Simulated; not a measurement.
# GaN monolayer: optical mode 2 E' single part against strain, fitted and tested on a withheld row

System: GaN monolayer, 1 Ga and 1 N in the cell. From the study “GaN monolayer under uniaxial strain along the armchair direction, normal to a, with the width clamped”.

Method: DFT PBE, scalar-relativistic, plane waves, PAW; PAW set soft_1. Settings shared by all rows: cutoff 420 eV, 9×9×1 k-mesh. The width is clamped, so the contraction across the strain that a free sheet shows is left out. These are harmonic frequencies at zero temperature: anharmonic shifts, linewidths and thermal expansion are left out. The starting cell was built on a prototype and not taken from a measurement. Only the zone centre was solved, so an instability at another wavevector cannot show here. In a sheet the LO-TO splitting vanishes at the zone centre, so no such term is missing here.

Optical modes are counted from below at rest and tracked from member to member by their patterns, and modes that stay within 0.3 cm⁻¹ of each other stand once; the cell is clamped and the atoms are relaxed.

Results; the value marked ? is withheld:

```
strain (%)  optical mode 2 E' single part (cm⁻¹)
        -3                                 759.4
        -2                                 739.2
        -1                                 719.9
         0                                 701.7
         1                                 684.3
         2                                 667.8
         3                                     ?
         4                                 637.7
         5                                 624.2
```

What optical mode 2 E' single part should the row at strain = 3 % hold? Fit a suitable law to the other rows.

**Law.** A mode that keeps its pattern shifts smoothly with strain, linearly at first; a cubic holds the slope and its change. In symbols, ω = c0 + c1 x + c2 x² + c3 x³, x in %, with optical mode 2 E' single part in cm⁻¹.

**Fit.** Least squares on 8 rows gives c0 = 701.649, c1 = -17.857, c2 = 0.46573 and c3 = 0.0013116.

```
strain (%)  computed     fit  computed − fit
        -3     759.4  759.38            0.02
        -2     739.2  739.22           -0.02
        -1     719.9  719.97           -0.07
         0     701.7  701.65            0.05
         1     684.3  684.26            0.04
         2     667.8  667.81           -0.01
         4     637.7  637.76           -0.06
         5     624.2  624.17            0.03
```

At zero strain the mode shifts by -17.9 cm⁻¹, or -2.55 %, for each percent of strain.

**Prediction.** At strain = 3 % the law predicts 652.30 cm⁻¹. The computed value is 652.3 cm⁻¹, within one unit of its last digit of the prediction. The row lies between fitted rows, so this is an interpolation. The miss is of the size of the rounding of the printed values.

Wall times in the study that this comes from, which may hold more runs than are used here (PBE, GaN, 2 atoms, k-mesh 9×9×1, cutoff 420 eV), all on 4 threads of AMD EPYC 9R45 (Zen 5), shared host:

| run | runs | wall time |
| --- | --- | --- |
| cell relaxation | 2 | 2.5 to 3 s each |
| DFPT phonons | 9 | 5.6 to 6.5 s each |
| relaxation of atoms | 8 | 3.2 to 3.9 s each |

[Logs are printed without paths, hosts, clocks, repeated set-up lines and the standing remarks that a program may print on its own settings, such as how far it seeks lower states.]

[Hosts, paths, dates, database ids (printed as entryN), source tags and the programs' standing remarks are cut or masked in the printed files.]
